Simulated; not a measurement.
# The stack of 1T-ZrS2 under 1T-PtSe2, shifted by a third of the diagonal under a gate

How does the stack of 1T-ZrS2 under 1T-PtSe2, shifted by a third of the diagonal take up charge from its gate?

Main program and level: unnamed code; plane-wave DFT, PBE-D3(BJ), built-in PAW.

## 1. The structure

The cell holds 6 atoms: 2 S, 1 Zr, 2 Se and 1 Pt. Cell: a = 3.715 Å, b = 3.715 Å, c = 47.969 Å, α = 90.0°, β = 90.0°, γ = 120.0°. Regions: layer 1: 1T-ZrS2, 3 atoms (2 S and 1 Zr); layer 2: 1T-PtSe2, 3 atoms (2 Se and 1 Pt). Vacuum lies along c.

## 2. Relaxing the slab

The starting cell is a guess, so the in-plane lattice and the atoms are relaxed first, with the slab cut off from its images along the normal.

input.yaml

```yaml
crystal:
  lattice:
    - [3.715, 0.0, 0.0]
    - [-1.8575, 3.2172843751, 0.0]
    - [0.0, 0.0, 47.9685219241]
  atoms:
    - { symbol: S, position: [0.6666666667, 0.3333333333, 0.411728342] }
    - { symbol: Zr, position: [0.0, 0.0, 0.4445707561] }
    - { symbol: S, position: [0.3333333333, 0.6666666667, 0.4774131703] }
    - { symbol: Se, position: [0.0, 0.0, 0.5409965346] }
    - { symbol: Pt, position: [0.3333333333, 0.6666666667, 0.5646340963] }
    - { symbol: Se, position: [0.6666666667, 0.3333333333, 0.588271658] }
  periodic: [true, true, false]
kpoints:
  mp_grid: { grid: [12, 12, 1] }
hamiltonian:
  xc: pbe
  dispersion: d3bj
scf:
  occupations: { method: fermi_dirac, width: 0.05 }
  convergence: { dr2_threshold: 1.0e-09 }
relax:
  f_tol: 0.004
  max_steps: 90
  cell: {}
output:
  write_potential: true
  write_density: true
  volumetric_format: npy
```

Launch:

```
$ dft run input.yaml --threads 4 --pin off --max-ram 12288MiB --backend cpu --events-out ev --progress --plain --runs-dir out
```

Numbers of over 12 decimals in the logs are rounded to 6 here.

Output:

```text
Warning: relax.cell: scf.convergence.dr2_threshold = 1e-9 eV is looser than the 1.75908559322e-10 eV advised for a relaxation that steers and ends on the stress (1e-10 eV for each atom of the cell: 6, times the square of relax.cell.stress_2d_tol = 0.05 N/m over 18.5 Å (the atoms' height at the walk's start and 5 Å past either face), 2.707e-2 GPa, over a crystal's default 0.05). What an SCF threshold leaves in a stress goes as its square root, and in the free energy as the threshold itself, and one threshold admits the most on a small cell: [figures from the program's tests cut] Set scf.convergence.dr2_threshold to 1.75908559322e-10 eV or tighter. [rest of the remark cut]
Engine: dft, aarch64-unknown-linux-gnu
Pseudopotentials: kind: paw
Pseudopotential: S, paw, valence charge 6, recommended cutoff 420 eV (normal), S.paw
Pseudopotential: Zr, paw, valence charge 12, recommended cutoff 420 eV (normal), Zr.paw
Pseudopotential: Se, paw, valence charge 16, recommended cutoff 420 eV (normal), Se.paw
Pseudopotential: Pt, paw, valence charge 18, recommended cutoff 420 eV (normal), Pt.paw
Functional definition: PBE
  parameter kappa = 0.804
  parameter beta = 0.066725
  exchange = pbe_x(kappa = kappa, mu = beta*pi^2/3)
  correlation = pbe_c(beta = beta)
Crystal: 6 atoms, lattice volume = 573.330 Å³
Basis set: ecut = 420 eV, 11237 PW (Γ), exchange–correlation on 50×50×648 points (8 copies of the dense FFT grid, shifted against one another)
Bands: 45, of which v1, the nominal top of the filled ones, is band 37 counted from 1 (36 counted from 0)
Symmetry: 6 space group operations
Space group: P3m1 (ITA 156), of the structure as read, at distance tolerance 8.3e-5 Å
k-points: 19 of 144 (time reversal used)
Non-local potential: S, projectors of the file, l = 0: 2, l = 1: 2, l = 2: 2
Non-local potential: Zr, projectors of the file, l = 0: 3, l = 1: 2, l = 2: 2, l = 3: 2
Non-local potential: Se, projectors of the file, l = 0: 2, l = 1: 2, l = 2: 3, l = 3: 1
Non-local potential: Pt, projectors of the file, l = 0: 3, l = 1: 2, l = 2: 2, l = 3: 1
PAW form: soft (Blöchl's): semilocal exchange-correlation on the pseudo side does not see the compensation charge
PAW one-centre angular grid: S, 110 points (default); XC on 64 Gauss nodes
PAW one-centre angular grid: Zr, 590 points (default); XC on 64 Gauss nodes
PAW one-centre angular grid: Se, 590 points (default); XC on 64 Gauss nodes
PAW one-centre angular grid: Pt, 590 points (default); XC on 64 Gauss nodes
Initial density: superposition of atomic densities (neutral atoms: chi_scale 0, normalization atom), corrected by the library's trained network
Initial wavefunctions: pseudopotential atomic-orbital guess
Functional: x = pbe(κ = 0.804, μ = 0.219515), c = pbe(β = 0.066725)
SCF iter   1: F=—  HF=-29456.250395 eV  |F-HF|=—  |Δ(HF+E_count)|=         —  Δρ=1.41e-3  dr2=1.32e-1  ethr=1.77e-3  ⟨swp⟩=16.9  Hψ=5490  notcnv=0  defer=3
preconditioner: auto → Resta (q_TF=auto, 1.940 Å⁻¹)  ε∞=2.3  [insulator: Δε(μ)=0.805 eV  Ē_g=8.313 eV  σ=0.050 eV  W_gap=1.00  n_scr=28 (ndim 8)  ℏωp=9.6 eV  f_vac=0.750  D(μ)=0.00/eV (n_scr^D=0)  ε∞_Penn≈2.3  vacuum switching on, ρ_ref=5.0e-3 e/Å³]
SCF iter   2: F=—  HF=-29456.250416 eV  |F-HF|=—  |Δ(HF+E_count)|=   2.13e-5  Δρ=1.93e-3  dr2=4.88e-1  ethr=1.79e-4  ⟨swp⟩=4.1  Hψ=1997  notcnv=0  defer=29  recentre
preconditioner: auto → LDOS  [metal: Δε(μ)=0.055 eV  Ē_g=8.121 eV  σ=0.050 eV  W_gap=0.26  n_scr=28 (ndim 8)  ℏωp=9.6 eV  f_vac=0.750  D(μ)=1.75/eV (n_scr^D=10)  β→1.0]
SCF iter   3: F=—  HF=-29456.241354 eV  |F-HF|=—  |Δ(HF+E_count)|=   9.06e-3  Δρ=9.17e-4  dr2=7.88e-2  ethr=1.79e-4  ⟨swp⟩=3.2  Hψ=1354  notcnv=0  defer=29
SCF iter   4: F=—  HF=-29456.231260 eV  |F-HF|=—  |Δ(HF+E_count)|=   1.01e-2  Δρ=5.16e-4  dr2=2.34e-2  ethr=1.07e-4  ⟨swp⟩=2.3  Hψ=1134  notcnv=0  defer=29
SCF iter   5: F=—  HF=-29456.229116 eV  |F-HF|=—  |Δ(HF+E_count)|=   2.14e-3  Δρ=2.16e-4  dr2=4.56e-4  ethr=3.16e-5  ⟨swp⟩=2.7  Hψ=1246  notcnv=0  defer=29
SCF iter   6: F=—  HF=-29456.229116 eV  |F-HF|=—  |Δ(HF+E_count)|=   9.32e-8  Δρ=1.09e-4  dr2=3.31e-4  ethr=6.16e-7  ⟨swp⟩=3.3  Hψ=1737  notcnv=0  defer=29
SCF iter   7: F=—  HF=-29456.229097 eV  |F-HF|=—  |Δ(HF+E_count)|=   1.86e-5  Δρ=5.27e-5  dr2=6.03e-5  ethr=4.47e-7  ⟨swp⟩=2.4  Hψ=1133  notcnv=0  defer=29
SCF iter   8: F=—  HF=-29456.229072 eV  |F-HF|=—  |Δ(HF+E_count)|=   2.49e-5  Δρ=2.72e-5  dr2=3.25e-5  ethr=8.15e-8  ⟨swp⟩=2.9  Hψ=1372  notcnv=0  defer=29
SCF iter   9: F=—  HF=-29456.229070 eV  |F-HF|=—  |Δ(HF+E_count)|=   1.91e-6  Δρ=1.35e-5  dr2=2.20e-6  ethr=4.39e-8  ⟨swp⟩=2.7  Hψ=1245  notcnv=0  defer=29
SCF iter  10: F=—  HF=-29456.229315 eV  |F-HF|=—  |Δ(HF+E_count)|=   2.45e-4  Δρ=6.59e-6  dr2=2.44e-6  ethr=2.98e-9  ⟨swp⟩=3.1  Hψ=1673  notcnv=0  defer=29
SCF iter  11: F=—  HF=-29456.229315 eV  |F-HF|=—  |Δ(HF+E_count)|=   1.02e-7  Δρ=1.99e-6  dr2=1.18e-7  ethr=2.98e-9  ⟨swp⟩=2.1  Hψ=1034  notcnv=0  defer=29
SCF iter  12: F=—  HF=-29456.229315 eV  |F-HF|=—  |Δ(HF+E_count)|=   3.30e-8  Δρ=8.15e-7  dr2=6.70e-9  ethr=1.59e-10  ⟨swp⟩=2.9  Hψ=1623  notcnv=0  defer=29
SCF iter  13: F=-29456.229315 eV  HF=-29456.229315 eV  |F-HF|=1.66e-9  |Δ(HF+E_count)|=   2.91e-9  Δρ=3.54e-7  dr2=7.43e-10  ethr=1.35e-12  ⟨swp⟩=10.4  Hψ=7422  notcnv=0
SCF 1 converged in 13 iterations: F = -29456.229315 eV  dr2 = 7.43e-10
  greatest PAW one-centre occupation: 1.000 electrons in one spin orbital (limit 2), on the Pt atom at site 4 (counted from 0), in its partial waves of l = 0
relax step   1: F+E_penalty+E_count = -29456.22931498 eV  Δ(F+E_penalty+E_count) = +0.000e0 eV  max|allowed force component| = 2.463e0 eV/Å  Δτ_max = 0.0000 Å  P = +2.771 N/m  Ω = 573.330 Å³  fix = [c, alpha, beta]  reactions: c +0.000 N/m  (13 SCF iters, accepted)
Crystal: 6 atoms, lattice volume = 572.191 Å³
Basis set: ecut = 420 eV, 11213 PW (Γ), exchange–correlation on 50×50×648 points (8 copies of the dense FFT grid, shifted against one another)
Initial density: handed on by an earlier stage of this run
Initial wavefunctions: those handed on with the density
iter 1 solved again at ethr=3.73e-4 eV; its pass at ethr=3.10e-3 eV (dr2=2.76e-1 eV) is discarded
SCF iter   1: F=—  HF=-29456.940119 eV  |F-HF|=—  |Δ(HF+E_count)|=         —  Δρ=5.33e-3  dr2=2.80e-1  ethr=3.73e-4  ⟨swp⟩=2.5  Hψ=5246  notcnv=0
preconditioner: auto → Resta (q_TF=auto, 1.940 Å⁻¹)  ε∞=2.4  [insulator: Δε(μ)=0.634 eV  Ē_g=7.997 eV  σ=0.050 eV  W_gap=1.00  n_scr=28 (ndim 8)  ℏωp=9.6 eV  f_vac=0.749  D(μ)=0.01/eV (n_scr^D=0)  ε∞_Penn≈2.4  vacuum switching on, ρ_ref=4.6e-3 e/Å³]
[...]
SCF iter   6: F=—  HF=-29456.872719 eV  |F-HF|=—  |Δ(HF+E_count)|=   3.81e-5  Δρ=6.95e-5  dr2=3.76e-5  ethr=1.47e-6  ⟨swp⟩=3.1  Hψ=1574  notcnv=0  defer=34
SCF iter   7: F=—  HF=-29456.872729 eV  |F-HF|=—  |Δ(HF+E_count)|=   1.00e-5  Δρ=2.65e-5  dr2=9.90e-6  ethr=5.07e-8  ⟨swp⟩=3.1  Hψ=1692  notcnv=0  defer=34
SCF iter   8: F=—  HF=-29456.872732 eV  |F-HF|=—  |Δ(HF+E_count)|=   2.72e-6  Δρ=7.70e-6  dr2=7.92e-7  ethr=1.34e-8  ⟨swp⟩=3.1  Hψ=1368  notcnv=0  defer=34
SCF iter   9: F=—  HF=-29456.872971 eV  |F-HF|=—  |Δ(HF+E_count)|=   2.39e-4  Δρ=3.33e-6  dr2=1.31e-7  ethr=1.07e-9  ⟨swp⟩=3.0  Hψ=1544  notcnv=0  defer=34
SCF iter  10: F=—  HF=-29456.872971 eV  |F-HF|=—  |Δ(HF+E_count)|=   5.19e-8  Δρ=1.41e-6  dr2=6.51e-8  ethr=1.78e-10  ⟨swp⟩=3.4  Hψ=1509  notcnv=0  defer=34
SCF iter  11: F=—  HF=-29456.872971 eV  |F-HF|=—  |Δ(HF+E_count)|=   1.84e-8  Δρ=4.85e-7  dr2=6.35e-9  ethr=8.79e-11  ⟨swp⟩=1.7  Hψ=980  notcnv=0  defer=34
SCF iter  12: F=-29456.872971 eV  HF=-29456.872971 eV  |F-HF|=9.64e-10  |Δ(HF+E_count)|=   6.10e-9  Δρ=2.03e-7  dr2=7.95e-10  ethr=1.35e-12  ⟨swp⟩=9.6  Hψ=6850  notcnv=0
SCF 3 converged in 12 iterations: F = -29456.872971 eV  dr2 = 7.95e-10
relax step   3: F+E_penalty+E_count = -29456.87297131 eV  Δ(F+E_penalty+E_count) = +1.173e-2 eV  max|allowed force component| = 3.301e-1 eV/Å  Δτ_max = 0.1987 Å  P = -0.131 N/m  Ω = 559.799 Å³  energy of the carried Pulay correction = +4.660e-4 eV  fix = [c, alpha, beta]  (12 SCF iters, rejected (line search))
[...]
relax step   4: F+E_penalty+E_count = -29456.90203322 eV  Δ(F+E_penalty+E_count) = -1.733e-2 eV  max|allowed force component| = 5.659e-2 eV/Å  Δτ_max = 0.0421 Å  P = -0.427 N/m  Ω = 563.182 Å³  energy of the carried Pulay correction = +3.485e-4 eV  fix = [c, alpha, beta]  reactions: c -0.000 N/m  (14 SCF iters, accepted)
[...]
relax step   5: F+E_penalty+E_count = -29456.90293134 eV  Δ(F+E_penalty+E_count) = -8.981e-4 eV  max|allowed force component| = 2.160e-2 eV/Å  Δτ_max = 0.0203 Å  P = -0.147 N/m  Ω = 562.188 Å³  energy of the carried Pulay correction = +3.829e-4 eV  fix = [c, alpha, beta]  reactions: c -0.000 N/m  (11 SCF iters, accepted)
[...]
relax step   6: F+E_penalty+E_count = -29456.90300524 eV  Δ(F+E_penalty+E_count) = -7.389e-5 eV  max|allowed force component| = 9.391e-3 eV/Å  Δτ_max = 0.0041 Å  P = -0.037 N/m  Ω = 561.979 Å³  energy of the carried Pulay correction = +3.902e-4 eV  fix = [c, alpha, beta]  reactions: c -0.000 N/m  (10 SCF iters, accepted)
[...]
relax step   7: F+E_penalty+E_count = -29456.90301531 eV  Δ(F+E_penalty+E_count) = -1.008e-5 eV  max|allowed force component| = 3.743e-4 eV/Å  Δτ_max = 0.0014 Å  P = +0.001 N/m  Ω = 561.895 Å³  energy of the carried Pulay correction = +3.931e-4 eV  fix = [c, alpha, beta]  reactions: c +0.000 N/m  (8 SCF iters, accepted)
Initial wavefunctions: pseudopotential atomic-orbital guess (no wavefunctions were taken with the density)
iter 1 solved again at ethr=1.35e-7 eV; its pass at ethr=3.10e-3 eV (dr2=9.97e-5 eV) is discarded
SCF iter   1: F=—  HF=-29456.902389 eV  |F-HF|=—  |Δ(HF+E_count)|=         —  Δρ=1.38e-5  dr2=1.68e-7  ethr=1.35e-7  ⟨swp⟩=5.9  Hψ=8990  notcnv=0
preconditioner: auto → LDOS  [insulator: Δε(μ)=0.460 eV  Ē_g=8.072 eV  σ=0.050 eV  W_gap=0.98  n_scr=28 (ndim 8)  ℏωp=9.7 eV  f_vac=0.749  D(μ)=0.06/eV (n_scr^D=2)  ε∞_Penn≈2.4  β→1.0]
SCF iter   2: F=—  HF=-29456.902629 eV  |F-HF|=—  |Δ(HF+E_count)|=   2.40e-4  Δρ=2.63e-6  dr2=3.71e-8  ethr=2.27e-10  ⟨swp⟩=4.2  Hψ=2517  notcnv=0
SCF iter   3: F=—  HF=-29456.902629 eV  |F-HF|=—  |Δ(HF+E_count)|=   1.97e-8  Δρ=1.00e-6  dr2=1.56e-8  ethr=5.02e-11  ⟨swp⟩=3.0  Hψ=1886  notcnv=0
SCF iter   4: F=—  HF=-29456.902629 eV  |F-HF|=—  |Δ(HF+E_count)|=   2.52e-9  Δρ=4.55e-7  dr2=2.08e-9  ethr=2.11e-11  ⟨swp⟩=3.2  Hψ=1592  notcnv=0
SCF iter   5: F=-29456.902629 eV  HF=-29456.902629 eV  |F-HF|=2.95e-10  |Δ(HF+E_count)|=  3.38e-10  Δρ=1.24e-7  dr2=1.05e-10  ethr=1.35e-12  ⟨swp⟩=17.3  Hψ=6893  notcnv=0
SCF 8 converged in 5 iterations: F = -29456.902629 eV  dr2 = 1.05e-10
relax step   8: F+E_penalty+E_count = -29456.90262915 eV  Δ(F+E_penalty+E_count) = +3.862e-4 eV  max|allowed force component| = 3.793e-4 eV/Å  Δτ_max = 0.0000 Å  P = +0.000 N/m  Ω = 561.895 Å³  fix = [c, alpha, beta]  reactions: c +0.000 N/m  stress off target by 4.41e-4 N/m on what of the cell is left free  SCF on the basis re-selected at this cell (its energy is not comparable with the rows above)  (5 SCF iters)
basis re-selected at this cell: Δ(F+E_penalty+E_count) = +3.862e-4 eV, ΔP = -0.000 N/m vs the last step (what re-selecting the basis moved, of the pressure what is left beyond the Pulay correction that the steps carried, after the strain that the cell walked since its last selection, with what the two solves' SCF thresholds leave and, on support functions, any second-order correction that the steps lacked; it is no m [...]
SCF converged after 5 iterations
Free energy (F): -29456.902629 eV
Harris-Foulkes:  -29456.902629 eV  (|F-HF|=2.95e-10)
Internal energy: -29456.901719 eV  (E = F + TS)
E sigma→0 (E₀):  -29456.902174 eV
Entropy (-TS):   -0.000910 eV (-0.152 meV/atom)
Fermi energy:    -5.388890 eV
--- Per-component energies (eV) ---
  E_band       = -2336.020955
  E_kinetic    = 1420.774056
  E_local      = -377193.137450  (includes V_loc(G=0)·N_el)
  E_nonlocal   = -856.359778
  E_hartree    = 187550.470620
  E_xc         = -827.079596
  E_vxc        = -866.165453  (∫ρ·V_xc dr)
  E_paw        = -17431.483383  (= ΣΔE_a)
  E_vpaw       = 57.924583  (= ΣTr[D̂ρ^β])
  E_aug_tail   = -0.000941  (compensation charges beyond the density's cutoff)
  E_ewald      = 177881.893260
  E_disp       = -1.978508  (pairwise vdW)
  E_smearing   = -0.000910  (= −TS)
  E_closure    = 0.000000  (closes the sum)
  Σ components = -29456.902629   (vs F -29456.902629, Δ=0.00e0)
--- Forces (eV/Å), atoms counted from 1 ---
  atom   1  S      0.00000000     0.00000000    -0.00012220
  atom   2  Zr     0.00000000    -0.00000000     0.00001539
  atom   3  S      0.00000000    -0.00000000    -0.00010642
  atom   4  Se     0.00000000     0.00000000    -0.00018014
  atom   5  Pt    -0.00000000     0.00000000     0.00037902
  atom   6  Se     0.00000000    -0.00000000     0.00001290
  max |Σ_I F_I| component: 1.45e-6 eV/Å
--- 2D stress c σ (N/m, compression-positive) ---
        0.000441      -0.000000      -0.000000
       -0.000000       0.000441      -0.000000
       -0.000000      -0.000000       0.000000
  P = ½ c Tr σ = 0.0004 N/m
--- Band table (eV; the first three rows and the last of 19) ---
  k-point 0: bands = [... 33 lower, -6.4257, -6.0230, -5.6907, -5.6907, -4.6999, -4.6999, -3.7174, -2.7354, ... 4 higher]
  k-point 1: bands = [... 33 lower, -6.6231, -6.0300, -5.6853, -5.6508, -4.6259, -4.4571, -3.6238, -3.2203, ... 4 higher]
  k-point 2: bands = [... 33 lower, -6.9335, -6.0065, -5.7525, -5.7103, -4.6723, -4.0498, -3.9801, -3.3166, ... 4 higher]
  k-point 18: bands = [... 33 lower, -7.9353, -7.7878, -6.7030, -6.6525, -4.0924, -4.0061, -3.8513, -3.2193, ... 4 higher]
  the weakly bound empty levels are not read free of the cell's end (no_gap_told)
--- Relaxed structure (7 steps of the walk, 6 accepted, 1 SCFs on fresh bases) ---
  F+E_penalty+E_count = -29456.90262915 eV   max|allowed force component| = 3.793e-4 eV/Å   (the final SCF, on the basis selected at the relaxed cell)
  cell:  # Å, volume = 561.8946 Å³
    - [3.677765, 0, 0]
    - [-1.838882, 3.185038, 0]
    - [0, 0, 47.9685219241]
  atoms:
    - { symbol: S, position: [0.666667, 0.333333, 0.415056] }
    - { symbol: Zr, position: [0, 0, 0.445159] }
    - { symbol: S, position: [0.333333, 0.666667, 0.475220] }
    - { symbol: Se, position: [0, 0, 0.536187] }
    - { symbol: Pt, position: [0.333333, 0.666667, 0.564010] }
    - { symbol: Se, position: [0.666667, 0.333333, 0.591983] }
```

It took 2.2 min on 4 threads of Arm Neoverse V1, shared host; peak memory 1.2 GiB.

Relaxation path:

```
step  energy less that of the first step (eV)  largest force component (eV/Å)  volume (Å³)
   1                                   0.0000                          2.4631       573.33
   2                                  -0.6554                          0.2450       572.19
   3                                  -0.6437                          0.3301       559.80
   4                                  -0.6727                          0.0566       563.18
   5                                  -0.6736                          0.0216       562.19
   6                                  -0.6737                          0.0094       561.98
   7                                  -0.6737                          0.0004       561.89
  8*                                  -0.6733                          0.0004       561.89
```

Relaxation steps marked * repeat the geometry before them on a plane-wave basis chosen anew for their cell, so energy and pressure can jump there. Relaxation step 3 was tried and not accepted.

Forces are held to the 6 operations that the run works with; a distortion that breaks them can't arise in this run.

```
cell as run  before  after  change
      a (Å)   3.715  3.678  -1.0 %
      b (Å)   3.715  3.678  -1.0 %
```

The atoms that moved most (Å, along periodic axes as changes of fractional coordinates times the final cell, across vacuum about the mean position):

```
atom     dx     dy      dz  length
 Se4  0.000  0.000  -0.231   0.231
 Se6  0.000  0.000   0.178   0.178
  S1  0.000  0.000   0.160   0.160
  S3  0.000  0.000  -0.105   0.105
 Pt5  0.000  0.000  -0.030   0.030
 Zr2  0.000  0.000   0.028   0.028
```

The relaxed structure:

```xyz
6
Lattice="3.6778 0.0000 0.0000 -1.8389 3.1850 0.0000 0.0000 0.0000 47.9685" Properties=species:S:1:pos:R:3
S     1.8389    1.0617   19.9096
Zr    0.0000    0.0000   21.3536
S     0.0000    2.1234   22.7956
Se    0.0000    0.0000   25.7201
Pt    0.0000    2.1234   27.0547
Se    1.8389    1.0617   28.3965
```

This step gave:

```yaml
energy_at_zero_smearing: -29456.9022 eV
```

The lattice constant a goes from 3.715 to 3.678 Å.

(Part 1 of 4 ends here.)

[Logs are printed without paths, hosts, clocks, repeated set-up lines and the standing remarks that a program may print on its own settings, such as how far it seeks lower states.]

[Hosts, paths, dates, database ids (printed as entryN), source tags and the programs' standing remarks are cut or masked in the printed files.]

[Maps of the electrostatic potential energy from the program leave out the sawtooth potential of an applied field or a dipole correction, so their vacuum need not be flat; planar profiles and work functions include it.]
